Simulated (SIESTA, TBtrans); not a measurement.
# Green-function transport: 4 layers of VN(001) between V(100) leads (relaxed at zero bias, lead layers held), part 2 of 2

Aim: how much does the transmission of 4 layers of VN(001) between V(100) leads (relaxed at zero bias, lead layers held) hang on the level of theory, and what does each level cost? The current runs along the third cell vector; the first and last atoms are layers of the leads.

SIESTA 5.4.2 and TBtrans 5.4.2; PBE, numerical atomic orbitals (DZP), PseudoDojo norm-conserving files converted to PSML; other levels are named step by step (the session's first sound run).

So far, conductance (G₀): step 5 (transmission at zero bias, case PBE, DZP, periodic) 0.283. Also open channels of the lead: step 5 2.54.

## Step 6: The junction at zero bias, case basis SZP

This step: PBE, numerical atomic orbitals (SZP), PseudoDojo norm-conserving files converted to PSML; periodic run of the junction (SIESTA 5.4.2).

Changed here: basis SZP. A smaller basis is cheaper as a rule and a larger one more complete; the conductance shows what that is worth. The electrode was run again at this level first.

Contents of DEV.fdf:

```
SystemLabel DEV
NumberOfAtoms 24
NumberOfSpecies 2
%block ChemicalSpeciesLabel
  1 23 V
  2 7 N
%endblock ChemicalSpeciesLabel
LatticeConstant 1.0 Ang
%block LatticeVectors
  2.990000 0.000000 0.000000
  0.000000 2.990000 0.000000
  0.000000 0.000000 32.715000
%endblock LatticeVectors
AtomicCoordinatesFormat Ang
%block AtomicCoordinatesAndAtomicSpecies
  0.000000 0.000000 0.747500 1
  1.495000 1.495000 2.242500 1
  0.000000 0.000000 3.737500 1
  1.495000 1.495000 5.232500 1
  0.000000 0.000000 6.727500 1
  1.495000 1.495000 8.222500 1
  0.000000 -0.000000 9.787269 1
  1.495000 1.495000 11.293405 1
  1.495000 1.495000 13.209102 2
  0.000000 0.000000 13.329780 1
  0.000000 0.000000 15.337954 2
  1.495000 1.495000 15.217551 1
  1.495000 1.495000 17.377181 2
  -0.000000 0.000000 17.497440 1
  0.000000 0.000000 19.505983 2
  1.495000 1.495000 19.385177 1
  -0.000000 -0.000000 21.421607 1
  1.495000 1.495000 22.927644 1
  0.000000 0.000000 24.492500 1
  1.495000 1.495000 25.987500 1
  0.000000 0.000000 27.482500 1
  1.495000 1.495000 28.977500 1
  0.000000 0.000000 30.472500 1
  1.495000 1.495000 31.967500 1
%endblock AtomicCoordinatesAndAtomicSpecies
XC.Functional GGA
XC.Authors PBE
PAO.BasisSize SZP
PAO.EnergyShift 0.01 Ry
PAO.SplitNorm 0.15
Mesh.Cutoff 300 Ry
ElectronicTemperature 300 K
Spin non-polarized
MaxSCFIterations 200
SCF.MustConverge true
SCF.DM.Tolerance 0.0001
SCF.H.Tolerance 0.001 eV
SCF.Mixer.Method Pulay
SCF.Mixer.Weight 0.05
SCF.Mixer.History 10
WriteMullikenPop 1
%block kgrid.MonkhorstPack
  10 0 0 0.0
  0 10 0 0.0
  0 0 2 0.0
%endblock kgrid.MonkhorstPack
%block TS.Elecs
  Left
  Right
%endblock TS.Elecs
%block TS.Elec.Left
  HS ELEC.TSHS
  DM-init bulk
  chemical-potential Left
  semi-inf-direction -A3
  electrode-position 1
  bulk true
  Eta 0.0001 eV
  Out-of-core true
  tbt.Out-of-core false
%endblock TS.Elec.Left
%block TS.Elec.Right
  HS ELEC.TSHS
  DM-init bulk
  chemical-potential Right
  semi-inf-direction +A3
  electrode-position end -1
  bulk true
  Eta 0.0001 eV
  Out-of-core true
  tbt.Out-of-core false
%endblock TS.Elec.Right
%block TS.ChemPots
  Left
  Right
%endblock TS.ChemPots
%block TS.ChemPot.Left
  mu V/2
  contour.eq
    begin
      C-Left
      T-Left
    end
%endblock TS.ChemPot.Left
%block TS.Contour.C-Left
  part circle
  from -90.0 eV + V/2 to -10 kT + V/2
  points 40
  method g-legendre
%endblock TS.Contour.C-Left
%block TS.Contour.T-Left
  part tail
  from prev to inf
  points 10
  method g-fermi
%endblock TS.Contour.T-Left
%block TS.ChemPot.Right
  mu -V/2
  contour.eq
    begin
      C-Right
      T-Right
    end
%endblock TS.ChemPot.Right
%block TS.Contour.C-Right
  part circle
  from -90.0 eV - V/2 to -10 kT - V/2
  points 40
  method g-legendre
%endblock TS.Contour.C-Right
%block TS.Contour.T-Right
  part tail
  from prev to inf
  points 10
  method g-fermi
%endblock TS.Contour.T-Right
TS.Elecs.Neglect.Principal true
TS.Contours.Eq.Pole 2.5 eV
%block TS.Contours.nEq
  neq
%endblock TS.Contours.nEq
%block TS.Contour.nEq.neq
  part line
  from -|V|/2 - 5 kT to |V|/2 + 5 kT
  delta 0.02 eV
  method mid-rule
%endblock TS.Contour.nEq.neq
Diag.ParallelOverK true
SaveElectrostaticPotential true
DM.UseSaveDM true
SolutionMethod diagon
TS.HS.Save true
```

Command:

```bash
$ OMP_NUM_THREADS=1 mpirun -n 4 siesta DEV.fdf > szp.scf0.out
```

Run time: 2.2 min. Hardware: 4 MPI ranks of Intel Xeon Platinum 8375C at 2.90GHz (Ice Lake), shared host; peak memory 1 GiB.

This step gave:

- free energy: -41284.8511 eV
- Fermi energy: -5.841 eV
- orbitals: 296
- lead step: 0.02896 eV

Counted from each run's Fermi level, the end layer's on-site energies lie 0.029 eV from those of the bulk electrode, a small step on average.

## Step 7: Transmission at zero bias, case basis SZP

This step: PBE, numerical atomic orbitals (SZP), PseudoDojo norm-conserving files converted to PSML; Hamiltonian of the periodic cell between leads' self-energies (TBtrans 5.4.2).

Contents of TBT.fdf:

```
TS.Voltage 0 eV
TBT.HS DEV.TSHS
%block TBT.k
  18 0 0 0.0
  0 18 0 0.0
  0 0 1 0.0
%endblock TBT.k
%block TBT.Contour.line
  from -1.02 eV to 1.02 eV
  delta 0.04 eV
  method mid-rule
%endblock TBT.Contour.line
TBT.T.Bulk true
TBT.DOS.Gf true
TBT.T.Eig 0
TBT.Elecs.Eta 0.0001 eV
%include DEV.fdf
```

Command:

```bash
$ OMP_NUM_THREADS=1 mpirun -n 4 tbtrans TBT.fdf > szp.tbt0.out
```

It took 69 s on 4 MPI ranks; peak memory 0.22 GiB.

This step gave:

| Quantity | Value |
| --- | --- |
| transmission at the Fermi level | 0.3057 |
| open channels of the lead | 2.562 |
| conductance | 0.3179 G₀ |
| conductance per area | 2.75e14 S/m² |

One spin. Table of transmission by energy, zero at the Fermi level:

| energy (eV) | transmission |
| --- | --- |
| -1.000 | 0.388 |
| -0.920 | 0.334 |
| -0.880 | 0.299 |
| -0.800 | 0.304 |
| -0.720 | 0.280 |
| -0.640 | 0.288 |
| -0.600 | 0.330 |
| -0.520 | 0.262 |
| -0.440 | 0.285 |
| -0.360 | 0.231 |
| -0.320 | 0.255 |
| -0.240 | 0.246 |
| -0.160 | 0.254 |
| -0.120 | 0.301 |
| -0.040 | 0.308 |
| 0.000 | 0.306 |
| 0.040 | 0.342 |
| 0.120 | 0.369 |
| 0.160 | 0.416 |
| 0.240 | 0.406 |
| 0.320 | 0.388 |
| 0.360 | 0.345 |
| 0.440 | 0.239 |
| 0.520 | 0.190 |
| 0.600 | 0.195 |
| 0.640 | 0.172 |
| 0.720 | 0.149 |
| 0.800 | 0.112 |
| 0.880 | 0.193 |
| 0.920 | 0.194 |
| 0.960 | 0.196 |
| 1.000 | 0.174 |

The conductance is 0.318 G0, 12 % over that of the case PBE, DZP, periodic. The layers next to the electrodes carry up to 3.0 times the density of states of their neighbours, as a mean over the energy window, which a clean join to the bulk electrodes would not give, so these densities of states aren't the junction's own. In two junctions of this kind that were run again with their own Hamiltonian in the electrode layers, the excess vanished and the conductance moved by 4 and 5 % (one of them with a smaller broadening too); single k-points can move more. Per area that is a resistance of 0.00363 Ω µm², or 3.17 fΩ m² once the contact resistance of the lead's 2.504 channels (thermal mean) is taken off.

## Step 8: The ladder of levels

This step: transmission of one junction over levels of basis, functional and code, with cost (SIESTA post-processed).

The levels are set side by side. They share one geometry, unless a row names other leads, so they differ by the settings that each row names.

Times from shared hosts. Ladder, by row:

| level | program | T at E_F, sum over listed spins | conductance (G0) | r.m.s. of T(E) from the first row | core-minutes, all zero-bias steps |
| --- | --- | --- | --- | --- | --- |
| PBE, DZP, periodic | TBtrans | 0.2666 | 0.2832 | 0 | 35.99 |
| basis SZP | TBtrans | 0.3057 | 0.3179 | 0.04056 | 14.24 |

1e-10 stands for smaller values and for energies where a level's lead has no channel. The transmission by energy, zero at the Fermi level:

| energy (eV) | PBE, DZP, periodic | basis SZP |
| --- | --- | --- |
| -1.000 | 0.382 | 0.388 |
| -0.920 | 0.402 | 0.334 |
| -0.880 | 0.378 | 0.299 |
| -0.800 | 0.330 | 0.304 |
| -0.720 | 0.279 | 0.280 |
| -0.640 | 0.263 | 0.288 |
| -0.600 | 0.250 | 0.330 |
| -0.560 | 0.291 | 0.257 |
| -0.520 | 0.281 | 0.262 |
| -0.440 | 0.258 | 0.285 |
| -0.400 | 0.282 | 0.262 |
| -0.360 | 0.276 | 0.231 |
| -0.320 | 0.239 | 0.255 |
| -0.240 | 0.232 | 0.246 |
| -0.160 | 0.230 | 0.254 |
| -0.120 | 0.279 | 0.301 |
| -0.040 | 0.254 | 0.308 |
| 0.000 | 0.267 | 0.306 |
| 0.040 | 0.314 | 0.342 |
| 0.120 | 0.362 | 0.369 |
| 0.160 | 0.382 | 0.416 |
| 0.240 | 0.341 | 0.406 |
| 0.280 | 0.364 | 0.374 |
| 0.320 | 0.333 | 0.388 |
| 0.360 | 0.297 | 0.345 |
| 0.440 | 0.267 | 0.239 |
| 0.520 | 0.160 | 0.190 |
| 0.600 | 0.198 | 0.195 |
| 0.640 | 0.203 | 0.172 |
| 0.720 | 0.235 | 0.149 |
| 0.800 | 0.179 | 0.112 |
| 0.880 | 0.211 | 0.193 |
| 0.920 | 0.207 | 0.194 |
| 1.000 | 0.215 | 0.174 |

## Step 9: Outcome

```json
{
 "conductance, PBE, DZP, periodic": "0.283 G₀",
 "conductance, basis SZP": "0.318 G₀",
 "largest force component left on a free atom in the relaxation shown, at its settings": "0.0787 eV/Å"
}
```

The conductance is 0.283 G0 by PBE, DZP, periodic and spans 0.283 (PBE, DZP, periodic) to 0.318 G0 (basis SZP) over the 2 levels of the ladder counted here; side tests aren't counted. So the choice hardly matters here. In the case PBE, DZP, periodic the junction passes 11 % of what the lead's channels allow. Among rungs that give a conductance the cost spans 14 to 36 core-minutes on shared hosts, where costs within about 30 % count as alike and the number of cycles enters too; no other level comes within 10 % of the conductance by PBE, DZP, periodic. In the case PBE, DZP, periodic T(E) doesn't run one way near the Fermi level; it lies from 0.25 to 0.35 within 0.08 eV. The transverse mesh and the energy step were not refined, so the conductance is not shown to be converged. The join to the bulk electrodes is poor in 2 of the transmission runs shown, as the density of states beside them shows, so differences of a few per cent between cases aren't significant. The film is strained to the lead's lattice, with one termination and registry. Of the session's 8 records, 1 is not shown: repeated electrode runs and relaxations, cycles of the same form as earlier ones, some side tests of settings, or summaries that rest on unsound runs.

[Logs are printed without paths, hosts, clocks, repeated set-up lines and the standing remarks that a program may print on its own settings, such as how far it seeks lower states.]

[Hosts, paths, dates, database ids (printed as entryN), source tags and the programs' standing remarks are cut or masked in the printed files.]
